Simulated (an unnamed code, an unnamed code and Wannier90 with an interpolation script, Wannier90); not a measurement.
# Settings in Wannier-interpolated G0W0: BAs (F-43m), part 2 of 3

Aim: vary the Wannier model and the GW settings for BAs (F-43m) and see what the interpolated bands lose.

Wannier90 4.0.3; maximally localised Wannier functions from the overlaps of LDA states (plane waves, PAW). Known limits of the many-body steps: not at the basis limit; no spin-orbit coupling; coarse k mesh.

So far. Step 2 (Wannier model on 16×16×16, by Wannier90): Near the gap the model misses directly solved bands by 6.6 meV r.m.s. and by 45 meV at most in the window tested. This tests the starting bands, not the corrections carried with them. Step 3 (Wannier model on 16×16×16, by the program's own …): Near the gap the model misses directly solved bands by 6.6 meV r.m.s. and by 45 meV at most in the window tested. This tests the starting bands, not the corrections carried with them.

### Step 4. Wannier model on 8×8×8, by Wannier90

This step: maximally localised Wannier functions from the overlaps of LDA states (plane waves, PAW).

w.win reads:

```
num_iter = 1200
conv_tol = 1.0e-8
conv_window = 5
dis_num_iter = 4000
dis_conv_tol = 1.0e-8
dis_mix_ratio = 0.7
write_hr = true
use_ws_distance = false
num_print_cycles = 50
! dft wannier90 interface
! projections by site (counted from 0) and shell: 1 4P, 0 2S, 0 2P
! states of the run's bands (counted from 1): 1-16
num_bands = 16
num_wann  = 7
dis_win_min = 1.95
dis_win_max = 23.09
dis_froz_min = 1.95
dis_froz_max = 14.97
guiding_centres = true

begin unit_cell_cart
Ang
                      0.0                   2.3885                   2.3885
                   2.3885                      0.0                   2.3885
                   2.3885                   2.3885                      0.0
end unit_cell_cart

begin atoms_frac
B                        0.0                      0.0                      0.0
As                      0.75                     0.75                     0.75
end atoms_frac

mp_grid = 8 8 8

[... the mesh's points ...]
```

Launch:

```console
OMP_NUM_THREADS=1 mpirun -n 8 wannier90.x w > wannier90.x.log
```

Numbers of over 12 decimals in the logs are rounded to 6 here.

Log:

```text
[banner, memory and clock lines left out]
TEM
                                    ------

                              Lattice Vectors (Ang)
                    a_1     0.000000   2.388500   2.388500
                    a_2     2.388500   0.000000   2.388500
                    a_3     2.388500   2.388500   0.000000

                   Unit Cell Volume:      27.25246  (Ang^3)

                        Reciprocal-Space Vectors (Ang^-1)
                    b_1    -1.315299   1.315299   1.315299
                    b_2     1.315299  -1.315299   1.315299
                    b_3     1.315299   1.315299  -1.315299

 *----------------------------------------------------------------------------*
 |   Site       Fractional Coordinate          Cartesian Coordinate (Ang)     |
 +----------------------------------------------------------------------------+
 | b    1   0.00000   0.00000   0.00000   |    0.00000   0.00000   0.00000    |
 | as   1   0.75000   0.75000   0.75000   |    3.58275   3.58275   3.58275    |
 *----------------------------------------------------------------------------*
                                ------------
                                K-POINT GRID
                                ------------

             Grid size =  8 x  8 x  8      Total points =  512

 *---------------------------------- MAIN ------------------------------------*
 |  Number of Wannier Functions               :                 7             |
 |  Number of Objective Wannier Functions     :                 7             |
 |  Number of input Bloch states              :                16             |
 |  Output verbosity (1=low, 5=high)          :                 1             |
 |  Timing Level (1=low, 5=high)              :                 1             |
[...]
Sum of centres and spreads ( 10.748250, 10.748250, 10.748250 )    17.76033191

      1    -0.435E+00     0.3052756148       17.7603319064       0.15  <-- CONV
        O_D=      0.0906591 O_OD=      4.4857184 O_TOT=     17.7603319 <-- SPRD
 Delta: O_D= -0.2282693E-01 O_OD= -0.4123381E+00 O_TOT= -0.4351650E+00 <-- DLTA

             <<<     Delta < 1.000E-08  over  5 iterations     >>>
             <<< Wannierisation convergence criteria satisfied >>>

 Final State
[...]
WF centre and spread    6  (  0.000000,  0.000000,  0.000000 )     2.37075418
  WF centre and spread    7  ( -0.000000, -0.000000,  0.000000 )     2.37075418
  Sum of centres and spreads ( 10.748250, 10.748250, 10.748250 )    17.35339417

         Spreads (Ang^2)       Omega I      =    13.183954437
        ================       Omega D      =     0.141237764
                               Omega OD     =     4.028201970
    Final Spread (Ang^2)       Omega Total  =    17.353394171

 Writing checkpoint file w.chk... done

 *---------------------------------------------------------------------------*
 |                               PLOTTING                                    |
 *---------------------------------------------------------------------------*

 All done: wannier90 exiting
```

This step gave:

```yaml
gauge_invariant_spread: 13.18 Å²
diagonal_spread: 0.1412 Å²
off_diagonal_spread: 4.028 Å²
total_spread: 17.35 Å²
disentanglement_steps: 74
r_m_s_interpolation_error: 0.02226 eV
r_m_s_error_near_the_gap: 0.03097 eV
```

Near the gap the model misses directly solved bands by 31.0 meV r.m.s. and by 282 meV at most in the window tested. This tests the starting bands, not the corrections carried with them.

Frozen up to 4.13 eV; above it the model need not follow the bands. Electronic bands along the path, in eV, zero at the valence-band top; v1 is the highest filled band, c1 the lowest empty one:

```csv
point,v3,v2,v1,c1,c2,c3,c4
Γ,0.00,0.00,0.00,3.25,3.25,3.25,4.80
halfway,-4.07,-2.70,-2.70,1.61,4.89,7.34,7.34
X,-8.41,-4.07,-4.07,1.34,1.43,11.25,11.25
halfway,-8.29,-4.90,-3.91,1.54,2.77,10.46,10.52
U,-8.03,-5.96,-3.48,1.99,5.84,9.15,9.80
jump to K,-8.03,-5.96,-3.48,1.99,5.84,9.15,9.80
halfway,-5.11,-3.79,-1.14,3.92,4.91,5.90,7.01
Γ,0.00,0.00,0.00,3.25,3.25,3.25,4.80
halfway,-4.92,-1.15,-1.15,3.03,4.64,4.64,7.85
L,-8.74,-1.81,-1.81,2.67,4.76,4.76,8.72
halfway,-8.23,-4.54,-3.07,3.92,4.85,7.44,9.02
W,-7.92,-5.50,-5.20,5.20,5.85,7.05,7.97
halfway,-8.20,-4.81,-4.70,2.87,2.91,9.63,9.87
X,-8.41,-4.07,-4.07,1.34,1.43,11.25,11.25
```

The same for Kohn-Sham, solved directly:

```csv
point,v3,v2,v1,c1,c2,c3,c4
Γ,0.00,0.00,0.00,3.25,3.25,3.25,4.65
X,-8.41,-4.07,-4.07,1.34,1.43,11.25,11.25
U,-8.03,-5.96,-3.48,1.99,5.48,9.15,9.66
K,-8.03,-5.96,-3.48,1.99,5.48,9.15,9.66
Γ,0.00,0.00,0.00,3.25,3.25,3.25,4.65
L,-8.74,-1.81,-1.81,2.67,4.76,4.76,8.72
W,-7.92,-5.50,-5.20,5.20,5.85,6.71,7.05
X,-8.41,-4.07,-4.07,1.34,1.43,11.25,11.25
```

The first set of electronic bands as a text plot (rows in eV, shown from -8.0 to 4.8 only):

```
    4.5 |+ +                     +++  ++   +++ +++++++  +
    4.0 |       +       +       +++++     +          +++    +
    3.5 |++                  +++  +++++++++         +        +
    2.9 | ++     +     +    +              +++++++++
    2.4 |   +     ++       +                                  +
    1.9 |    +++    + + +++                                    +
    1.3 |       ++++++++                                        +
    0.8 |
    0.3 |
   -0.3 |**                       ********
   -0.8 |  *                     *  **    **
   -1.3 |   *                   *        *  ***
   -1.9 |   ***                *  ***          *****
   -2.4 |                   ***           *        ***
   -2.9 |    ****          *     ***                * *
   -3.5 |        *       **                            *
   -4.0 |      *  *******       **         *         *  *      **
   -4.5 |                      *                      *       *
   -5.1 |       *      *     ** *           *          * *****
   -5.6 |               **  *                           ****
   -6.1 |        *        **   *             *
   -6.7 |                    **
   -7.2 |         **        *                 *
   -7.7 |                  *                   *        ****
         Γ           X  U|K            Γ         L        W     X
```

### Step 5. A faulty Wannier input

Edit w.win of step 4 so:

```diff
@@ -16,4 +16,2 @@
 dis_win_max = 23.09
-dis_froz_min = 1.95
-dis_froz_max = 14.97
 guiding_centres = true
```

Log:

```text
[banner, memory and clock lines left out]
TEM
                                    ------

                              Lattice Vectors (Ang)
                    a_1     0.000000   2.388500   2.388500
                    a_2     2.388500   0.000000   2.388500
                    a_3     2.388500   2.388500   0.000000

                   Unit Cell Volume:      27.25246  (Ang^3)

                        Reciprocal-Space Vectors (Ang^-1)
                    b_1    -1.315299   1.315299   1.315299
                    b_2     1.315299  -1.315299   1.315299
                    b_3     1.315299   1.315299  -1.315299

 *----------------------------------------------------------------------------*
 |   Site       Fractional Coordinate          Cartesian Coordinate (Ang)     |
 +----------------------------------------------------------------------------+
 | b    1   0.00000   0.00000   0.00000   |    0.00000   0.00000   0.00000    |
 | as   1   0.75000   0.75000   0.75000   |    3.58275   3.58275   3.58275    |
 *----------------------------------------------------------------------------*
                                ------------
                                K-POINT GRID
                                ------------

             Grid size =  8 x  8 x  8      Total points =  512

 *---------------------------------- MAIN ------------------------------------*
 |  Number of Wannier Functions               :                 7             |
 |  Number of Objective Wannier Functions     :                 7             |
 |  Number of input Bloch states              :                16             |
 |  Output verbosity (1=low, 5=high)          :                 1             |
 |  Timing Level (1=low, 5=high)              :                 1             |
[...]
Sum of centres and spreads ( 10.748250, 10.748250, 10.748250 )    17.25855695

      1    -0.475E+00     0.2983664394       17.2585569503       0.13  <-- CONV
        O_D=      0.0844771 O_OD=      4.4353908 O_TOT=     17.2585570 <-- SPRD
 Delta: O_D= -0.2182942E-01 O_OD= -0.4527941E+00 O_TOT= -0.4746236E+00 <-- DLTA

             <<<     Delta < 1.000E-08  over  5 iterations     >>>
             <<< Wannierisation convergence criteria satisfied >>>

 Final State
[...]
WF centre and spread    6  (  0.000000,  0.000000,  0.000000 )     2.27833820
  WF centre and spread    7  ( -0.000000, -0.000000,  0.000000 )     2.27833820
  Sum of centres and spreads ( 10.748250, 10.748250, 10.748250 )    16.84507596

         Spreads (Ang^2)       Omega I      =    12.738689054
        ================       Omega D      =     0.130827572
                               Omega OD     =     3.975559338
    Final Spread (Ang^2)       Omega Total  =    16.845075964

 Writing checkpoint file w.chk... done

 *---------------------------------------------------------------------------*
 |                               PLOTTING                                    |
 *---------------------------------------------------------------------------*

 All done: wannier90 exiting
```

This step gave:

| Item | Value |
| --- | --- |
| gauge-invariant spread | 12.74 Å² |
| diagonal spread | 0.1308 Å² |
| off-diagonal spread | 3.976 Å² |
| total spread | 16.85 Å² |
| disentanglement steps | 52 |
| r.m.s. interpolation error | 0.07427 eV |
| r.m.s. error near the gap | 0.1045 eV |

No frozen window. The electronic bands at the labelled points (eV, zero at the valence-band top; v1 is the highest filled band, c1 the lowest empty one):

```csv
point,v3,v2,v1,c1,c2,c3,c4
Γ,0.00,0.00,0.00,3.25,3.25,3.25,5.07
halfway,-4.02,-2.70,-2.70,1.65,5.20,7.34,7.34
X,-8.41,-4.07,-4.07,1.34,1.43,11.25,11.25
halfway,-8.29,-4.88,-3.92,1.43,2.69,10.44,10.52
U,-8.02,-5.96,-3.48,2.12,5.90,9.15,9.83
jump to K,-8.02,-5.96,-3.48,2.12,5.90,9.15,9.83
halfway,-5.09,-3.78,-1.11,3.93,4.89,5.98,7.07
Γ,0.00,0.00,0.00,3.25,3.25,3.25,5.07
halfway,-4.91,-1.11,-1.11,3.15,4.64,4.64,7.86
L,-8.74,-1.81,-1.81,2.67,4.76,4.76,8.72
halfway,-8.22,-4.54,-3.07,3.92,5.03,7.43,9.01
W,-7.92,-5.50,-5.20,5.20,5.85,7.05,8.66
halfway,-8.20,-4.81,-4.70,2.87,2.91,9.63,9.87
X,-8.41,-4.07,-4.07,1.34,1.43,11.25,11.25
```

The same for Kohn-Sham, solved directly:

```csv
point,v3,v2,v1,c1,c2,c3,c4
Γ,0.00,0.00,0.00,3.25,3.25,3.25,4.65
X,-8.41,-4.07,-4.07,1.34,1.43,11.25,11.25
U,-8.03,-5.96,-3.48,1.99,5.48,9.15,9.66
K,-8.03,-5.96,-3.48,1.99,5.48,9.15,9.66
Γ,0.00,0.00,0.00,3.25,3.25,3.25,4.65
L,-8.74,-1.81,-1.81,2.67,4.76,4.76,8.72
W,-7.92,-5.50,-5.20,5.20,5.85,6.71,7.05
X,-8.41,-4.07,-4.07,1.34,1.43,11.25,11.25
```

The first set of electronic bands as a text plot (rows in eV, shown from -8.0 to 5.1 only):

```
    4.8 |+                      + ++  ++    +++++++++++  + +
    4.2 |  +    +                +  +     ++           ++   +
    3.7 | +             +      ++ ++++   ++         +++     ++
    3.2 |++      +          +++      ++++  +++     +         +
    2.6 |  ++     ++   +   +                  +++++           +
    2.1 |    ++          ++                                   +
    1.5 |      ++   +++++                                      ++
    1.0 |        ++++
    0.4 |
   -0.1 |**                       ********
   -0.7 |  *                     *   *  * **
   -1.2 |                       *   *    *  **
   -1.7 |   *                  *  ***         *****
   -2.3 |    **              **           *       ***
   -2.8 |    ***           **    ***                 **
   -3.4 |       **       **                         *  *
   -3.9 |      *  *******       **         *         *  *      **
   -4.5 |             *        *                      *       **
   -5.0 |       *      *        *           *          * *****
   -5.6 |               **   **                         ****
   -6.1 |        *        ***  *             *
   -6.6 |                    **
   -7.2 |         **        *                 *
   -7.7 |                  *                   *        ****
         Γ           X  U|K            Γ         L        W     X
```

The fault put into this input: nothing frozen.

### Step 6. G0W0: 8×8×8 mesh, 125 empty bands, screening to 160 eV

G0W0 replaces the xc potential by the self-energy, built once from these orbitals. Only a window of levels is corrected, while the sums run over the empty bands that the input names.

This step: G0W0 on LDA, plane waves, PAW.

input.yaml reads:

```yaml
crystal:
  lattice:
    - [0.0, 2.3885, 2.3885]
    - [2.3885, 0.0, 2.3885]
    - [2.3885, 2.3885, 0.0]
  atoms:
    - { symbol: B, position: [0.0, 0.0, 0.0] }
    - { symbol: As, position: [0.75, 0.75, 0.75] }
kpoints:
  mp_grid: { grid: [8, 8, 8] }
hamiltonian:
  xc: lda
scf:
  occupations: { method: fixed }
gw:
  n_empty_bands: 125
  ecut_chi: 160.0
  qp_bands: [v3, c3]
  screening: { model: contour_deformation }
```

Launch:

```console
dft run input.yaml --threads 12 --pin off --max-ram 22118MiB --backend cpu --events-out ev --progress --plain --runs-dir out
```

Log:

```text
[...]
Crystal: 2 atoms, lattice volume = 27.252 Å³
Basis set: ecut = 420 eV, 531 PW (Γ)
Bands: 13, of which v1, the nominal top of the filled ones, is band 9 counted from 1 (8 counted from 0)
Symmetry: 24 space group operations
[...]
k-points: 29 of 512 (time reversal used)
[...]
1     8     10.4044   -16.2919     0.7875   -15.1362  0.7921    10.0353    10.0362  root
[...]
28     9      5.6415   -16.3037     2.6786   -13.0855  0.7482     5.0976     5.1019  root
    28    10     16.0407    -6.7213    -5.2751   -12.4050  0.7744    16.4514    16.4493  root
    28    11     16.6952    -7.8153    -6.0575   -14.5294  0.7509    17.3581    17.3518  root
    28    12     17.5480    -7.2668    -5.2231   -12.8522  0.7829    17.9112    17.9103  root
[key lines of the parts left out:]
SCF converged after 6 iterations
Free energy (F): -4923.516982 eV
Fermi energy:    10.841512 eV
```

The job ended after 3.8 min (12 threads; peak memory 0.78 GiB; 19 min of CPU time).

The G0W0 gap on the mesh is 1.809 eV.

(Part 2 of 3 ends here.)

[Paths, hosts, dates, memory and timing lines, banners, echoed tables and standing remarks are left out of the program output.]

[Logs are printed without paths, hosts, clocks, repeated set-up lines and the standing remarks that a program may print on its own settings, such as how far it seeks lower states.]

[Runs of the session that timed out or met a known fault of the program may be left out.]

[Hosts, paths, dates, database ids (printed as entryN), source tags and the programs' standing remarks are cut or masked in the printed files.]
